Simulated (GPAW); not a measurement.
# STM contrast on a 8-layer slab of W(100)

Aim: Tersoff-Hamann images of a 8-layer slab of W(100) at several biases.

Main program and level: GPAW 26.7.0; GPAW, PAW setups; slab in vacuum, relaxation, in the first sound run; inputs show where later runs differ.

Most raw output is cut from this account.

**1. Set-up**

The cell holds 8 atoms: 8 W. Cell: a = 3.160 Å, b = 3.160 Å, c = 29.060 Å, α = 90.0°, β = 90.0°, γ = 90.0°. Vacuum lies along c.

**2. Relaxation**

The atoms are relaxed first, since the surface dipole, and with it the work function, follows the positions of the outer layers. The lowest 4 atoms are held at bulk positions and keep their forces.

Input file run.py:

```python
import json
import numpy as np
from ase import Atoms
from ase.constraints import FixAtoms
from ase.optimize import BFGS
from gpaw import GPAW, PW

slab = Atoms(
    ['W', 'W', 'W', 'W', 'W', 'W', 'W', 'W'],
    positions=[
        [1.58000, 1.58000, 9.00000],
        [0.00000, 0.00000, 10.58000],
        [1.58000, 1.58000, 12.16000],
        [0.00000, 0.00000, 13.74000],
        [1.58000, 1.58000, 15.32000],
        [0.00000, 0.00000, 16.90000],
        [1.58000, 1.58000, 18.48000],
        [0.00000, 0.00000, 20.06000]],
    cell=[[3.16, 0.0, 0.0], [0.0, 3.16, 0.0], [0.0, 0.0, 29.06]],
    pbc=[True, True, False])

slab.calc = GPAW(mode=PW(400), xc='PBE', kpts={'size': (10, 10, 1), 'gamma': True},
                 occupations={'name': 'fermi-dirac', 'width': 0.1}, nbands='160%',
                 convergence={'density': 1e-05}, maxiter=200,
                 poissonsolver={'dipolelayer': 'xy'},
                 symmetry={'tolerance': 1e-3, 'extra_ids': [1, 1, 1, 1, 0, 0, 0, 0]}, txt='slab.txt')
result = {}
slab.set_constraint(FixAtoms([0, 1, 2, 3]))
path = []
opt = BFGS(slab, maxstep=0.2)
opt.attach(lambda: path.append((slab.get_potential_energy(), slab.positions.tolist(), slab.get_forces().tolist())))
result['relaxed'] = bool(opt.run(fmax=0.03, steps=40))
result['path'] = path
energy = slab.get_potential_energy()
fermi = slab.calc.get_fermi_level()
v = slab.calc.get_electrostatic_potential().mean((0, 1)) - fermi
n = slab.calc.get_pseudo_density().mean((0, 1))
L = slab.cell[2, 2]
z = np.arange(len(v)) * L / len(v)
low, high = slab.positions[:, 2].min(), slab.positions[:, 2].max()
below, above = np.interp([low - 6.8, high + 6.8], z, v)
slopes = [np.interp(x, z, np.gradient(v, z)) for x in (low - 6.8, high + 6.8)]
eps = np.array([[slab.calc.get_eigenvalues(k, s) for k in range(len(slab.calc.get_ibz_k_points()))]
                for s in range(slab.calc.get_number_of_spins())]) - fermi
top, bottom = eps[eps < 0].max(), eps[eps > 0].min()
dipole = slab.get_dipole_moment()[2]
print(f'energy {energy:.4f} eV, Fermi level {fermi:.4f} eV, dipole {dipole:.5f} e A')
print(f'potential 6.8 A off the faces, from the Fermi level: lower {below:.4f} eV, upper {above:.4f} eV')
print(f'slope of the potential there: lower {slopes[0]:.5f}, upper {slopes[1]:.5f} eV/A')
print(f'nearest levels on the mesh: {top:.4f} and {bottom:.4f} eV')
print('magnetic moment', round(slab.get_magnetic_moment(), 3))
result.update(energy=energy, fermi=fermi, dipole=dipole, below=below, above=above, slopes=slopes, edges=[top, bottom],
              z=z.tolist(), v=v.tolist(), n=n.tolist(), positions=slab.positions.tolist(),
              forces=slab.get_forces(apply_constraint=False).tolist(), moments=slab.get_magnetic_moments().tolist())
json.dump(result, open('result.json', 'w'))
```

Started as:

```console
OMP_NUM_THREADS=1 OPENBLAS_NUM_THREADS=1 python run.py
```

Elapsed: 26 min, on 1 thread of Intel Xeon Platinum 8488C (Sapphire Rapids), shared host; peak memory 0.39 GiB.

Relaxation path:

| step | energy less that of the first step (eV) | largest force (eV/Å) |
| --- | --- | --- |
| 1 | 0.0000 | 1.6623 |
| 2 | -0.0588 | 1.1813 |
| 3 | -0.1229 | 0.3745 |
| 4 | -0.1269 | 0.2382 |
| 5 | -0.1286 | 0.1495 |
| 6 | -0.1303 | 0.0356 |
| 7 | -0.1303 | 0.0206 |

The atoms that moved most (Å):

| atom | dx | dy | dz | length |
| --- | --- | --- | --- | --- |
| W8 | 0.000 | 0.000 | -0.078 | 0.078 |
| W7 | 0.000 | 0.000 | 0.077 | 0.077 |
| W5 | 0.000 | 0.000 | 0.022 | 0.022 |
| W6 | 0.000 | 0.000 | 0.021 | 0.021 |

Final coordinates:

```xyz
8
Lattice="3.1600 0.0000 0.0000 0.0000 3.1600 0.0000 0.0000 0.0000 29.0600" Properties=species:S:1:pos:R:3
W     1.5800    1.5800    9.0000
W     0.0000    0.0000   10.5800
W     1.5800    1.5800   12.1600
W     0.0000    0.0000   13.7400
W     1.5800    1.5800   15.3416
W     0.0000    0.0000   16.9206
W     1.5800    1.5800   18.5574
W     0.0000    0.0000   19.9825
```

Numbers from this step:

```
dipole along the normal                    : 0.004789 e·Å
levels nearest the Fermi level on the mesh : -0.007730, 0.01625 eV from the Fermi level
upper work function                        : 4.119 eV
lower work function                        : 4.204 eV
```

The electrostatic potential energy of an electron (without an applied field's), less the Fermi level, planar mean oscillates, so the rows of the table below give means over windows of 1.61 Å about each position, cut where the curve ends. Its maxima inside the range that stand out by 2 % of the span (Å: eV): 9.8: -8.51, 11.4: -9.13, 12.9: -9.04, 14.5: -8.63, 16.1: -8.97, 17.8: -8.18, 19.3: -11.4. Its minima: 9.0: -19.9, 10.5: -20.6, 12.2: -20.7, 13.8: -20.5, 15.4: -20.5, 16.9: -20.5, 18.6: -20.7, 19.9: -20.2.

The electrostatic potential energy of an electron (without an applied field's), less the Fermi level, planar mean by z; means over each step:

z (Å), electrostatic potential energy of an electron (without an applied field's), less the Fermi level, planar mean (eV) and a bar from the least value:
```
     0.81        4.2 ##############################
     2.42        4.2 ##############################
     4.02        4.2 ##############################
     5.63        4.2 ##############################
     7.24        2.8 ############################
     8.85      -12.5 ####
    10.46      -14.4 #
    12.07      -14.5 
    13.68      -14.4 #
    15.29      -14.4 #
    16.90      -14.3 #
    18.51      -14.8 
    20.12      -12.9 ###
    21.73        2.7 ############################
    23.34        4.1 ##############################
    24.95        4.1 ##############################
    26.56        4.1 ##############################
    28.17        4.1 ##############################
```

The pseudo valence density, planar mean oscillates, so the rows of the table below give means over windows of 1.51 Å about each position, cut where the curve ends. Its maxima inside the range that stand out by 2 % of the span (Å: e/Å³): 9.0: 1.34, 10.5: 1.36, 12.1: 1.32, 13.8: 1.36, 15.3: 1.35, 17.0: 1.33, 18.5: 1.37, 20.0: 1.36. Its minima: 9.7: 0.546, 11.4: 0.522, 12.9: 0.522, 14.6: 0.521, 16.1: 0.521, 17.7: 0.493, 19.4: 0.659.

The pseudo valence density, planar mean by z; means over each step:

z (Å), pseudo valence density, planar mean (e/Å³) and a bar:
```
     3.78       0.00 
     5.29       0.00 
     6.80       0.01 
     8.31       0.51 ################
     9.82       0.87 ###########################
    11.33       0.87 ###########################
    12.84       0.87 ###########################
    14.35       0.86 ###########################
    15.86       0.88 ############################
    17.37       0.86 ###########################
    18.88       0.96 ##############################
    20.39       0.72 ######################
    21.90       0.03 #
    23.41       0.00 
    24.92       0.00
```

The relaxation lowered the energy of the cell by 0.130 eV (energies extrapolated to zero smearing; the optimiser's log prints free energies). The largest force left on a free atom is 0.021 eV/Å.

**3. The slab's potential**

With the geometry fixed, the planar mean of the potential gives the vacuum level on each side.

This step: GPAW, PAW setups; slab in vacuum (GPAW 26.7.0).

Changes to run.py since step 2:

```diff
@@ -3,4 +3,3 @@
 from ase import Atoms
-from ase.constraints import FixAtoms
-from ase.optimize import BFGS
+from ase.dft.stm import STM
 from gpaw import GPAW, PW
@@ -14,6 +13,6 @@
         [0.00000, 0.00000, 13.74000],
-        [1.58000, 1.58000, 15.32000],
-        [0.00000, 0.00000, 16.90000],
-        [1.58000, 1.58000, 18.48000],
-        [0.00000, 0.00000, 20.06000]],
+        [1.58000, 1.58000, 15.34159],
+        [0.00000, -0.00000, 16.92062],
+        [1.58000, 1.58000, 18.55744],
+        [0.00000, 0.00000, 19.98248]],
     cell=[[3.16, 0.0, 0.0], [0.0, 3.16, 0.0], [0.0, 0.0, 29.06]],
@@ -25,10 +24,4 @@
                  poissonsolver={'dipolelayer': 'xy'},
-                 symmetry={'tolerance': 1e-3, 'extra_ids': [1, 1, 1, 1, 0, 0, 0, 0]}, txt='slab.txt')
+                 symmetry={'tolerance': 1e-3}, txt='slab.txt')
 result = {}
-slab.set_constraint(FixAtoms([0, 1, 2, 3]))
-path = []
-opt = BFGS(slab, maxstep=0.2)
-opt.attach(lambda: path.append((slab.get_potential_energy(), slab.positions.tolist(), slab.get_forces().tolist())))
-result['relaxed'] = bool(opt.run(fmax=0.03, steps=40))
-result['path'] = path
 energy = slab.get_potential_energy()
@@ -54,2 +47,16 @@
               forces=slab.get_forces(apply_constraint=False).tolist(), moments=slab.get_magnetic_moments().tolist())
+
+# Images need the states of the whole zone, up to time reversal
+slab.calc = slab.calc.fixed_density(symmetry={'point_group': False}, txt='states.txt',
+                                    convergence={'bands': 'CBM+1.8'})
+stm = STM(slab)
+result['stm'] = []
+for bias in [-2.0, -1.0, 1.5]:
+    height = high + 3.5
+    current = stm.get_averaged_current(bias, height)
+    x, y, h = stm.scan(bias, current)
+    i, f = divmod(height / L * stm.ldos.shape[2], 1)
+    I = abs((1 - f) * stm.ldos[:, :, int(i)] + f * stm.ldos[:, :, int(i) + 1])
+    print(f'bias {bias} V: mean current at 3.5 A {current:.4e}, corrugation {np.ptp(h):.4f} A')
+    result['stm'].append(dict(bias=bias, current=current, h=(h - high).tolist(), I=I.tolist()))
 json.dump(result, open('result.json', 'w'))
```

Wall time 10 min (1 thread); peak memory 0.91 GiB.

This step gave:

* dipole along the normal: 0.004912 e·Å
* levels nearest the Fermi level on the mesh: -0.007718, 0.01621 eV from the Fermi level
* upper work function: 4.120 eV
* corrugation -2: 0.01772 Å
* corrugation -1: 0.03008 Å
* corrugation 1.5: 0.1943 Å

The electrostatic potential energy of an electron (without an applied field's), less the Fermi level, planar mean oscillates, so the rows of the table below give means over windows of 1.61 Å about each position, cut where the curve ends. Its maxima inside the range that stand out by 2 % of the span (Å: eV): 9.8: -8.51, 11.4: -9.13, 12.9: -9.04, 14.5: -8.63, 16.1: -8.97, 17.8: -8.18, 19.3: -11.4. Its minima: 9.0: -19.9, 10.5: -20.6, 12.2: -20.7, 13.8: -20.5, 15.4: -20.5, 16.9: -20.5, 18.6: -20.7, 19.9: -20.2.

Electrostatic potential energy of an electron (without an applied field's), less the Fermi level, planar mean against z; means over each step:

z (Å), electrostatic potential energy of an electron (without an applied field's), less the Fermi level, planar mean (eV) and a bar from the least value:
```
     0.81        4.2 ##############################
     2.42        4.2 ##############################
     4.02        4.2 ##############################
     5.63        4.2 ##############################
     7.24        2.8 ############################
     8.85      -12.5 ####
    10.46      -14.4 #
    12.07      -14.5 
    13.68      -14.4 #
    15.29      -14.4 #
    16.90      -14.3 #
    18.51      -14.8 
    20.12      -12.9 ###
    21.73        2.7 ############################
    23.34        4.1 ##############################
    24.95        4.1 ##############################
    26.56        4.1 ##############################
    28.17        4.1 ##############################
```

The pseudo valence density, planar mean oscillates, so the rows of the table below give means over windows of 1.51 Å about each position, cut where the curve ends. Its maxima inside the range that stand out by 2 % of the span (Å: e/Å³): 9.0: 1.34, 10.5: 1.36, 12.1: 1.32, 13.8: 1.36, 15.3: 1.35, 17.0: 1.33, 18.5: 1.37, 20.0: 1.36. Its minima: 9.7: 0.546, 11.4: 0.522, 12.9: 0.522, 14.6: 0.521, 16.1: 0.521, 17.7: 0.493, 19.4: 0.659.

Table of pseudo valence density, planar mean by z; means over each step:

| z (Å) | pseudo valence density, planar mean (e/Å³) |
| --- | --- |
| 3.78 | 1.7e-5 |
| 5.29 | 5.0e-4 |
| 6.80 | 0.0138 |
| 8.31 | 0.506 |
| 9.82 | 0.865 |
| 11.33 | 0.866 |
| 12.84 | 0.871 |
| 14.35 | 0.860 |
| 15.86 | 0.880 |
| 17.37 | 0.859 |
| 18.88 | 0.960 |
| 20.39 | 0.719 |
| 21.90 | 0.0262 |
| 23.41 | 9.4e-4 |
| 24.92 | 3.4e-5 |

Tip height over the top atom over a1 and a2. Sample bias -2 V, constant current at the mean current 3.5 Å over the top atom.

Ten even steps from '0' (3.488 Å) to '9' (3.506 Å):
```
776789999998767
666777899877766
777666777766677
887654455445678
997643222234679
998742211224789
999752100125799
999752100125799
998742211224789
997643222234679
887654455445678
777666777766677
666777899877766
776789999998767
776789999998767
```
Columns: a1 from 0 to 0.933; rows upwards: a2 from 0 to 0.933.

Local density of states summed over the bias window over a1 and a2. Sample bias -2 V, constant height 3.5 Å over the top atom.

Values in units of 1e-4 arbitrary, 15 rows by 15 columns:
```
2.1 2.1 2.1 2.1 2.1 2.1 2.1 2.1 2.1 2.1 2.1 2.1 2.1 2.1 2.1
2.1 2.1 2.1 2.1 2.1 2.1 2.1 2.1 2.1 2.1 2.1 2.1 2.1 2.1 2.1
2.1 2.1 2.1 2.1 2.1 2.1 2.1 2.1 2.1 2.1 2.1 2.1 2.1 2.1 2.1
2.1 2.1 2.1 2.1 2.1 2.1 2.1 2.1 2.1 2.1 2.1 2.1 2.1 2.1 2.1
2.1 2.1 2.1 2.1 2.1 2.1 2.1 2.1 2.1 2.1 2.1 2.1 2.1 2.1 2.1
2.1 2.1 2.1 2.1 2.1 2.1 2.1 2.1 2.1 2.1 2.1 2.1 2.1 2.1 2.1
2.1 2.1 2.1 2.1 2.1 2.1 2.1 2.0 2.0 2.1 2.1 2.1 2.1 2.1 2.1
2.1 2.1 2.1 2.1 2.1 2.1 2.1 2.0 2.0 2.1 2.1 2.1 2.1 2.1 2.1
2.1 2.1 2.1 2.1 2.1 2.1 2.1 2.1 2.1 2.1 2.1 2.1 2.1 2.1 2.1
2.1 2.1 2.1 2.1 2.1 2.1 2.1 2.1 2.1 2.1 2.1 2.1 2.1 2.1 2.1
2.1 2.1 2.1 2.1 2.1 2.1 2.1 2.1 2.1 2.1 2.1 2.1 2.1 2.1 2.1
2.1 2.1 2.1 2.1 2.1 2.1 2.1 2.1 2.1 2.1 2.1 2.1 2.1 2.1 2.1
2.1 2.1 2.1 2.1 2.1 2.1 2.1 2.1 2.1 2.1 2.1 2.1 2.1 2.1 2.1
2.1 2.1 2.1 2.1 2.1 2.1 2.1 2.1 2.1 2.1 2.1 2.1 2.1 2.1 2.1
2.1 2.1 2.1 2.1 2.1 2.1 2.1 2.1 2.1 2.1 2.1 2.1 2.1 2.1 2.1
```
Columns: a1 from 0 to 0.933; rows upwards: a2 from 0 to 0.933.

Tip height over the top atom over a1 and a2. Sample bias -1 V, constant current at the mean current 3.5 Å over the top atom.

Ten even steps from '_' (3.479 Å) to '@' (3.509 Å):
```
@@%%%%%%@@@@@@%%%%@@@@@@%%%%%%
%%%%%%%%%%%%%%%%%%%%%%%%%%%%%%
@@%%%%####****####****####%%%%
@@@@%%##++============++##%%@@
@@@@%%**==::::::::::::==**%%@@
@@@@%%**==::..____..::==**%%@@
%%%%%%##==::________::==##%%%%
%%%%%%##==::________::==##%%%%
@@@@%%**==::..____..::==**%%@@
@@@@%%**==::::::::::::==**%%@@
@@@@%%##++============++##%%@@
@@%%%%####****####****####%%%%
%%%%%%%%%%%%%%%%%%%%%%%%%%%%%%
@@%%%%%%@@@@@@%%%%@@@@@@%%%%%%
@@@@%%@@@@@@@@%%%%@@@@@@@@%%@@
```
Columns: a1 from 0 to 0.933; rows upwards: a2 from 0 to 0.933.

Local density of states summed over the bias window over a1 and a2. Sample bias -1 V, constant height 3.5 Å over the top atom.

Ten even steps from '0' (1.67 × 1e-4 arbitrary) to '9' (1.76 × 1e-4 arbitrary):
```
998899988999889
888888888888888
988766666666788
998654444445689
998643222234689
998642100124689
888642000024688
888642000024688
998642100124689
998643222234689
998654444445689
988766666666788
888888888888888
998899988999889
998999988999989
```
Columns: a1 from 0 to 0.933; rows upwards: a2 from 0 to 0.933.

(Part 1 of 2 ends here.)

[Logs are printed without paths, hosts, clocks, repeated set-up lines and the standing remarks that a program may print on its own settings, such as how far it seeks lower states.]

[Hosts, paths, dates, database ids (printed as entryN), source tags and the programs' standing remarks are cut or masked in the printed files.]
